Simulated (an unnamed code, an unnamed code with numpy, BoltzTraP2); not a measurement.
# SiPbN2 (invented, chalcopyrite type): deformation potentials from strained cells

What does a small strain do to the gap and valleys of SiPbN2 (invented, chalcopyrite type)? The cell was relaxed beforehand at this level; its volume lies 2.9 % over that of the starting entry.

Main program and level: unnamed code; DFT LDA, scalar-relativistic, plane waves, PAW.

Most raw output is cut from this account.

## Step 1: Set-up

Symmetry: I-42d, No. 122, tetragonal system. The conventional cell has a = 5.359 Å, b = 5.359 Å, c = 7.326 Å, α = 90.00°, β = 90.00°, γ = 90.00°. Nearest to Pb lie 8 N at 2.63 to 3.12 Å and 4 Pb at 3.25 Å and 4 Si at 3.25 Å. Si has 4 N at 1.74 Å and 4 Si at 3.25 Å and 4 Pb at 3.25 Å nearest. N has 2 Si at 1.74 Å and 2 Pb at 2.63 Å nearest. Farther neighbours and most contacts between anions are not listed.

Coordinates:

```xyz
8
Lattice="-2.6797 2.6797 3.6628 2.6797 -2.6797 3.6628 2.6797 2.6797 -3.6628" Properties=species:S:1:pos:R:3 pbc="T T T"
Pb    0.0000    0.0000    0.0000
Pb    0.0000    2.6797    1.8314
Si    0.0000    0.0000    3.6628
Si    2.6797    0.0000    1.8314
N     0.6148   -1.3399    4.5784
N    -0.6148    1.3399    4.5784
N     1.3399    2.0649   -0.9157
N     1.3399    0.6148    2.7471
```

## Step 2: Tight relaxation

The runs that follow take small differences, which need a base closer to rest than an ordinary relaxation gives.

The input, input.yaml:

```yaml
crystal:
  lattice:
    - [-2.6797024244, 2.6797024244, 3.6627571958]
    - [2.6797024244, -2.6797024244, 3.6627571958]
    - [2.6797024244, 2.6797024244, -3.6627571958]
  atoms:
    - { symbol: Pb, position: [0.0, 0.0, 0.0] }
    - { symbol: Pb, position: [0.75, 0.25, 0.5] }
    - { symbol: Si, position: [0.5, 0.5, 0.0] }
    - { symbol: Si, position: [0.25, 0.75, 0.5] }
    - { symbol: "N", position: [0.375, 0.7397089492, -0.1352910508] }
    - { symbol: "N", position: [0.875, 0.5102910508, 0.1352910508] }
    - { symbol: "N", position: [0.2602910508, 0.125, 0.6352910508] }
    - { symbol: "N", position: [0.4897089492, 0.625, 0.3647089492] }
kpoints:
  mp_grid: { grid: [10, 10, 10] }
hamiltonian:
  xc: lda
scf:
  occupations: { method: fixed }
output:
  forces: true
  stress: true
  eigenvalues: true
relax:
  adjacent_minimum: "off"
  f_tol: 0.001
  max_steps: 60
  cell: { stress_tol: 0.01 }
```

Command:

```console
> dft run input.yaml --threads 4 --pin off --max-ram 9216MiB --backend cpu --events-out ev --progress --plain --runs-dir out
```

Run time: 19 s. Hardware: 4 threads of AMD EPYC 9R45, shared host; peak memory 0.68 GiB.

Little changed from the start: no atom moved by 0.005 Å and no cell edge by 0.1 %.

This step gave:

```yaml
free_energy: -25920.9875 eV
pressure: -0.002331 GPa
energy_per_atom: -3240.1234 eV
volume_per_atom: 13.15 Å³
vbm_k: 0.3, -0.3000, 0.3
cbm_k: 0, 0, 0
gap_on_the_ground_state_mesh: 0.2852 eV
direct_gap_on_the_ground_state_mesh: 0.9570 eV
```

## Step 3: Effective masses

The curvature is taken from levels at small steps around each extremum, in 13 directions and at two step lengths.

The input, input.yaml:

```yaml
crystal:
  lattice:
    - [-2.680192372, 2.680192372, 3.6611532325]
    - [2.680192372, -2.680192372, 3.6611532325]
    - [2.680192372, 2.680192372, -3.6611532325]
  atoms:
    - { symbol: Pb, position: [0.0, 0.0, 0.0] }
    - { symbol: Pb, position: [0.75, 0.25, 0.5] }
    - { symbol: Si, position: [0.5, 0.5, 0.0] }
    - { symbol: Si, position: [0.25, 0.75, 0.5] }
    - { symbol: "N", position: [0.375, 0.7397510259, -0.1352489741] }
    - { symbol: "N", position: [0.875, 0.5102489741, 0.1352489741] }
    - { symbol: "N", position: [0.2602489741, 0.125, 0.6352489741] }
    - { symbol: "N", position: [0.4897510259, 0.625, 0.3647510259] }
kpoints:
  mp_grid: { grid: [10, 10, 10] }
hamiltonian:
  xc: lda
scf:
  occupations: { method: gaussian, width: 0.01 }
  n_extra_bands: 14
output:
  eigenvalues: true
  eigenstates:
    kpoints:
      - [0.0, 0.0, 0.0]
      - [-0.003412527, 0.003412527, 0.003412527]
      - [0.003412527, -0.003412527, 0.003412527]
      - [0.004661525, 0.004661525, -0.004661525]
      - [0.0, 0.0, 0.004826042]
      - [-0.004826042, 0.004826042, 0.0]
      - [0.000883175, 0.005709217, -0.000883175]
      - [-0.005709217, -0.000883175, 0.005709217]
      [... 151 more points cut here ...]
checkpoint:
  read: start.run
  write: ck
  compress: false
  write_wavefunctions: false
  write_every: 100000
```

Wall time 9.1 s (4 threads); peak memory 0.71 GiB; 35 s of CPU time.

This step gave:

| Quantity | Value |
| --- | --- |
| gap | 0.2847 eV |
| least direct gap at the extrema | 0.9458 eV |

Principal masses from central differences at 0.008 and 0.03 1/Å; none where several bands meet, where no mass tensor could be fitted or where the gap at the point is too small for a parabola. Band extrema:

```tsv
band	point	k1	k2	k3	valleys in the zone	degeneracy	E - E_VBM (eV)	direct gap there (eV)	m1 (m_e)	m2 (m_e)	m3 (m_e)	DOS mass of one valley (m_e)	conductivity mass (m_e)	non-parabolicity (1/eV)
conduction	Γ	0	0	0	1	1	0.2847	1.149	0.172	0.502	0.502	0.351	0.306	-
valence	Γ-S_0 0.77	0.2959	-0.2959	0.2959	4	1	0	0.9458	0.246	0.669	1.86	0.674	0.492	-
valence	Γ-M 0.74	0.3687	0.3687	-0.3687	2	1	-0.2508	2.603	0.74	2.61	2.61	1.71	1.42	-
```

The refined gap is 0.285 eV, within a few meV of the value on the ground-state mesh. Spin–orbit coupling is left out, and with these heavy atoms it can move the edges and change the masses.

## Step 4: Strained cell: uniform, +0.5 %

Uniform scaling of the cell gives the volume potentials and the stiffness against it.

The cell differs from the one that the last finished run ended in (a 5.270 → 5.296 Å, b 5.270 → 5.296 Å, c 5.270 → 5.296 Å).

The input, input.yaml:

```yaml
crystal:
  lattice:
    - [-2.6935933339, 2.6935933339, 3.6794589986]
    - [2.6935933339, -2.6935933339, 3.6794589986]
    - [2.6935933339, 2.6935933339, -3.6794589986]
  atoms:
    - { symbol: Pb, position: [0.0, 0.0, 0.0] }
    - { symbol: Pb, position: [0.75, 0.25, 0.5] }
    - { symbol: Si, position: [0.5, 0.5, 0.0] }
    - { symbol: Si, position: [0.25, 0.75, 0.5] }
    - { symbol: "N", position: [0.375, 0.7397510259, -0.1352489741] }
    - { symbol: "N", position: [0.875, 0.5102489741, 0.1352489741] }
    - { symbol: "N", position: [0.2602489741, 0.125, 0.6352489741] }
    - { symbol: "N", position: [0.4897510259, 0.625, 0.3647510259] }
kpoints:
  mp_grid: { grid: [8, 8, 8] }
hamiltonian:
  xc: lda
scf:
  occupations: { method: gaussian, width: 0.01 }
  n_extra_bands: 9
output:
  forces: true
  stress: true
  eigenvalues: true
  eigenstates:
    kpoints:
      - [0.0, 0.0, 0.0]
      - [-0.295939357, 0.295939357, -0.295939357]
      - [-0.295939357, 0.295939357, 0.295939357]
  write_potential: true
  volumetric_format: npy
relax:
  adjacent_minimum: "off"
  f_tol: 0.002
  max_steps: 30
```

The job ended after 7.8 s (4 threads; peak memory 0.57 GiB; 23 s of CPU time).

The steps of the relaxation:

```tsv
step	energy less that of the first step (eV)	largest force component (eV/Å)
1	0.0000	0.0677
2	-0.0006	0.0390
3	-0.0010	0.0004
```

Forces are held to the 8 operations that the run works with; a distortion that breaks them can't arise in this run.

The relaxed structure:

```xyz
8
Lattice="-2.6936 2.6936 3.6795 2.6936 -2.6936 3.6795 2.6936 2.6936 -3.6795" Properties=species:S:1:pos:R:3 pbc="T T T"
Pb    0.0000    0.0000    0.0000
Pb    0.0000    2.6936    1.8397
Si    0.0000    0.0000    3.6795
Si    2.6936    0.0000    1.8397
N     0.6112   -1.3468    4.5993
N    -0.6112    1.3468    4.5993
N     1.3468    2.0824   -0.9199
N     1.3468    0.6112    2.7596
```

From the run's Fermi level; bands 1 to 28 are filled. Levels at the listed points:

```tsv
k1	k2	k3	band 26 (eV)	band 27 (eV)	band 28 (eV)	band 29 (eV)	band 30 (eV)	band 31 (eV)
0	0	0	-2.144	-1.917	-0.9858	0.1697	2.917	2.917
-0.2959	0.2959	-0.2959	-1.845	-1.063	-0.1376	0.8088	2.445	3.268
-0.2959	0.2959	0.2959	-1.845	-1.063	-0.1376	0.8088	2.445	3.268
```

The pressure is -2.37 GPa.

## Step 5: Strained cell: uniform, -0.5 %

The opposite sign, so that central differences cancel the even orders.

The cell differs from the one that the last finished run ended in (a 5.296 → 5.243 Å, b 5.296 → 5.243 Å, c 5.296 → 5.243 Å).

Changes to input.yaml since step 4:

```diff
@@ -2,5 +2,5 @@
   lattice:
-    - [-2.6935933339, 2.6935933339, 3.6794589986]
-    - [2.6935933339, -2.6935933339, 3.6794589986]
-    - [2.6935933339, 2.6935933339, -3.6794589986]
+    - [-2.6667914101, 2.6667914101, 3.6428474663]
+    - [2.6667914101, -2.6667914101, 3.6428474663]
+    - [2.6667914101, 2.6667914101, -3.6428474663]
   atoms:
```

It took 7.7 s on 4 threads; peak memory 0.55 GiB; 29 s of CPU time.

Relaxation path:

```tsv
step	energy less that of the first step (eV)	largest force component (eV/Å)
1	0.0000	0.0709
2	-0.0006	0.0416
3	-0.0010	0.0004
4	-0.0010	0.0004
```

The run keeps the 8 symmetry operations that it works with, so distortions that break them were not tested.

The relaxed structure:

```cif
data_structure
_symmetry_space_group_name_H-M 'P 1'
_symmetry_Int_Tables_number 1
_cell_length_a 5.2435
_cell_length_b 5.2435
_cell_length_c 5.2435
_cell_angle_alpha 118.860
_cell_angle_beta 118.860
_cell_angle_gamma 91.987
_cell_volume 103.63
loop_
_atom_site_label
_atom_site_type_symbol
_atom_site_fract_x
_atom_site_fract_y
_atom_site_fract_z
_atom_site_occupancy
Pb1 Pb 0.00000 0.00000 0.00000 1
Pb2 Pb 0.75000 0.25000 0.50000 1
Si3 Si 0.50000 0.50000 0.00000 1
Si4 Si 0.25000 0.75000 0.50000 1
N5 N 0.37500 0.74103 0.86603 1
N6 N 0.87500 0.50897 0.13397 1
N7 N 0.25897 0.12500 0.63397 1
N8 N 0.49103 0.62500 0.36603 1
```

From the run's Fermi level; bands 1 to 28 are filled. Levels at the listed points:

```tsv
k1	k2	k3	band 26 (eV)	band 27 (eV)	band 28 (eV)	band 29 (eV)	band 30 (eV)	band 31 (eV)
0	0	0	-2.235	-1.98	-0.996	0.1459	3.046	3.046
-0.2959	0.2959	-0.2959	-1.923	-1.037	-0.1134	0.8299	2.541	3.358
-0.2959	0.2959	0.2959	-1.923	-1.037	-0.1134	0.8299	2.541	3.358
```

The pressure is 2.53 GPa.

From the first step to the last the energy fell by 0.001 eV, and the largest move was 0.007 Å (N8 and 3 other atoms alike).

## Step 6: Strained cell: along x, +0.5 %

A stretch along x gives the potentials and stresses for that axis.

The cell differs from the one that the last finished run ended in (a 5.243 → 5.277 Å, b 5.243 → 5.277 Å, c 5.243 → 5.277 Å, α 118.9 → 118.6°).

Changes to input.yaml since step 5:

```diff
@@ -2,5 +2,5 @@
   lattice:
-    - [-2.6667914101, 2.6667914101, 3.6428474663]
-    - [2.6667914101, -2.6667914101, 3.6428474663]
-    - [2.6667914101, 2.6667914101, -3.6428474663]
+    - [-2.6935933339, 2.680192372, 3.6611532325]
+    - [2.6935933339, -2.680192372, 3.6611532325]
+    - [2.6935933339, 2.680192372, -3.6611532325]
   atoms:
```

The job ended after 13 s (4 threads; peak memory 0.66 GiB).

Hardly anything moved in the relaxation; the energy changed by under 0.2 meV an atom.

From the run's Fermi level; bands 1 to 28 are filled. Levels at the listed points:

```tsv
k1	k2	k3	band 26 (eV)	band 27 (eV)	band 28 (eV)	band 29 (eV)	band 30 (eV)	band 31 (eV)
0	0	0	-2.173	-1.941	-0.9958	0.1704	2.931	2.966
-0.2959	0.2959	-0.2959	-1.871	-1.06	-0.1497	0.8224	2.464	3.283
-0.2959	0.2959	0.2959	-1.879	-1.069	-0.1384	0.8026	2.471	3.311
```

## Step 7: Strained cell: along x, -0.5 %

The cell differs from the one that the last finished run ended in (a 5.277 → 5.263 Å, b 5.277 → 5.263 Å, c 5.277 → 5.263 Å, α 118.6 → 119.1°, γ 92.1 → 91.8°).

Changes to input.yaml since step 6:

```diff
@@ -2,5 +2,5 @@
   lattice:
-    - [-2.6935933339, 2.680192372, 3.6611532325]
-    - [2.6935933339, -2.680192372, 3.6611532325]
-    - [2.6935933339, 2.680192372, -3.6611532325]
+    - [-2.6667914101, 2.680192372, 3.6611532325]
+    - [2.6667914101, -2.680192372, 3.6611532325]
+    - [2.6667914101, 2.680192372, -3.6611532325]
   atoms:
```

The job ended after 15 s (4 threads; peak memory 0.66 GiB).

No atom moved by 0.005 Å in the relaxation.

From the run's Fermi level; bands 1 to 28 are filled. Levels at the listed points:

```tsv
k1	k2	k3	band 26 (eV)	band 27 (eV)	band 28 (eV)	band 29 (eV)	band 30 (eV)	band 31 (eV)
0	0	0	-2.2	-1.96	-0.9923	0.1405	2.99	3.026
-0.2959	0.2959	-0.2959	-1.901	-1.047	-0.1077	0.8108	2.516	3.338
-0.2959	0.2959	0.2959	-1.894	-1.038	-0.1199	0.8304	2.509	3.309
```

## Step 8: Strained cell: along z, +0.5 %

A stretch along z gives the potentials and stresses for that axis.

The cell differs from the one that the last finished run ended in (a 5.263 → 5.283 Å, b 5.263 → 5.283 Å, c 5.263 → 5.283 Å, β 118.8 → 119.0°).

Changes to input.yaml since step 7:

```diff
@@ -2,5 +2,5 @@
   lattice:
-    - [-2.6667914101, 2.680192372, 3.6611532325]
-    - [2.6667914101, -2.680192372, 3.6611532325]
-    - [2.6667914101, 2.680192372, -3.6611532325]
+    - [-2.680192372, 2.680192372, 3.6794589986]
+    - [2.680192372, -2.680192372, 3.6794589986]
+    - [2.680192372, 2.680192372, -3.6794589986]
   atoms:
```

Elapsed: 6.5 s, on 4 threads; peak memory 0.58 GiB; 25 s of CPU time.

From the run's Fermi level; bands 1 to 28 are filled. Levels at the listed points:

```tsv
k1	k2	k3	band 26 (eV)	band 27 (eV)	band 28 (eV)	band 29 (eV)	band 30 (eV)	band 31 (eV)
0	0	0	-2.171	-1.936	-0.9827	0.1408	2.975	2.975
-0.2959	0.2959	-0.2959	-1.867	-1.042	-0.108	0.8169	2.489	3.294
-0.2959	0.2959	0.2959	-1.867	-1.042	-0.108	0.8169	2.489	3.294
```

## Step 9: Strained cell: along z, -0.5 %

The cell differs from the one that the last finished run ended in (a 5.283 → 5.257 Å, b 5.283 → 5.257 Å, c 5.283 → 5.257 Å, α 119.0 → 118.7°, β 119.0 → 118.7°, γ 91.7 → 92.3°).

Changes to input.yaml since step 8:

```diff
@@ -2,5 +2,5 @@
   lattice:
-    - [-2.680192372, 2.680192372, 3.6794589986]
-    - [2.680192372, -2.680192372, 3.6794589986]
-    - [2.680192372, 2.680192372, -3.6794589986]
+    - [-2.680192372, 2.680192372, 3.6428474663]
+    - [2.680192372, -2.680192372, 3.6428474663]
+    - [2.680192372, 2.680192372, -3.6428474663]
   atoms:
```

It took 6.3 s on 4 threads; peak memory 0.57 GiB; 24 s of CPU time.

From the run's Fermi level; bands 1 to 28 are filled. Levels at the listed points:

```tsv
k1	k2	k3	band 26 (eV)	band 27 (eV)	band 28 (eV)	band 29 (eV)	band 30 (eV)	band 31 (eV)
0	0	0	-2.207	-1.96	-1	0.1765	2.986	2.986
-0.2959	0.2959	-0.2959	-1.9	-1.06	-0.1449	0.8215	2.496	3.332
-0.2959	0.2959	0.2959	-1.9	-1.06	-0.1449	0.8215	2.496	3.332
```

## Step 10: Deformation potentials

Levels of different cells share no zero. Differences between bands need none; single edges are taken against the potential at the nuclei and a deep semicore band.

This step: DFT LDA, scalar-relativistic, plane waves, PAW (unnamed code with numpy post-processing).

Numbers from this step:

- modulus for uniform scaling (Voigt): 163.1 GPa
- conduction volume potential: -1.786 eV, from the deepest semicore band
- valence volume potential: -3.385 eV, from the deepest semicore band
- longitudinal constants: 286.5, 286.5, 153.8 GPa, along x, y and z of the run's Cartesian frame, ions relaxed
- effective acoustic potentials: 5.4, 3.57 eV, electrons and holes, as the scattering model takes them: the volume part, with a shear part where a uniaxial potential or b and d were obtained; below cubic symmetry the r.m.s. over the strain directions that were run, each counted once
- bulk modulus: 149 GPa
- volume deformation potential of the gap: 1.599 eV, dE_gap/dlnV
- pressure coefficient of the gap: 26.8 meV/GPa

Central differences at +-0.005; hydro per unit volume strain; mean over a degenerate set; potential at the nuclei: smooth potential under a Gaussian of 0.2 Å, mean over atoms; neither reference gives absolute potentials. Deformation, by row:

```tsv
strain	band	point	kx (Å⁻¹)	ky (Å⁻¹)	kz (Å⁻¹)	dE/d(strain), from the electrostatic potential at the nuclei (eV)	the same from the deepest semicore band (eV)	lowest branch less the mean (eV)	highest branch less the mean (eV)
hydro	conduction	Γ	0	0	0	0.959	-1.786	-	-
hydro	valence	Γ-S_0 0.77	0	-0.694	0	-0.639	-3.385	-	-
xx	conduction	Γ	0	0	0	4.154	1.116	-	-
xx	valence	Γ-S_0 0.77	0	-0.694	0	-3.043	-6.081	-	-
xx	valence	Γ-S_0 0.77	0.694	0	0	-0.689	-3.727	-	-
zz	conduction	Γ	0	0	0	-5.421	-7.555	-	-
zz	valence	Γ-S_0 0.77	0	-0.694	0	1.841	-0.294	-	-
```

One per cent more volume, by uniform scaling, moves the gap of 0.28 eV by +16 meV.

## Step 11: What came out

| Quantity | Value |
| --- | --- |
| modulus for uniform scaling (Voigt) | 163.1 GPa |
| conduction volume potential | -1.786 eV, from the deepest semicore band |
| valence volume potential | -3.385 eV, from the deepest semicore band |
| longitudinal constants | 286.5, 286.5, 153.8 GPa, along x, y and z of the run's Cartesian frame, ions relaxed |
| effective acoustic potentials | 5.4, 3.57 eV, electrons and holes, as the scattering model takes them: the volume part, with a shear part where a uniaxial potential or b and d were obtained; below cubic symmetry the r.m.s. over the strain directions that were run, each counted once |
| bulk modulus | 149 GPa |
| volume deformation potential of the gap | 1.599 eV, dE_gap/dlnV |
| pressure coefficient of the gap | 26.8 meV/GPa |

What this shows: The gap changes by 1.60 eV per unit of uniform volume strain, and by 27 meV per GPa of hydrostatic pressure. Uniform shrinking of the cell narrows the gap. Pressure strains the axes unevenly, so the pressure coefficient follows from the strain along each axis and is not the volume potential over the bulk modulus. Differences between bands need no reference. Shifts of a single edge depend on the reference, and neither one used here is absolute. Spin–orbit coupling is left out, which can shift and split bands of the heavier elements. The structure was built on a prototype and is not known to exist; its stability against other structures was not tested. A zone-centre mode is imaginary: this structure is unstable and would distort. Heavy hole masses rest on level differences of a few meV, which the changing plane-wave count disturbs at this cutoff; they can be off by a quarter. Below cubic symmetry pressure strains the axes unequally, so the pressure coefficient is built from the potentials along the axes and differs from −a/B.

[Launcher and loader lines and one remark on files are left out of these logs.]

[Logs are printed without paths, hosts, clocks, repeated set-up lines and the standing remarks that a program may print on its own settings, such as how far it seeks lower states.]

[Hosts, paths, dates, database ids (printed as entryN), source tags and the programs' standing remarks are cut or masked in the printed files.]
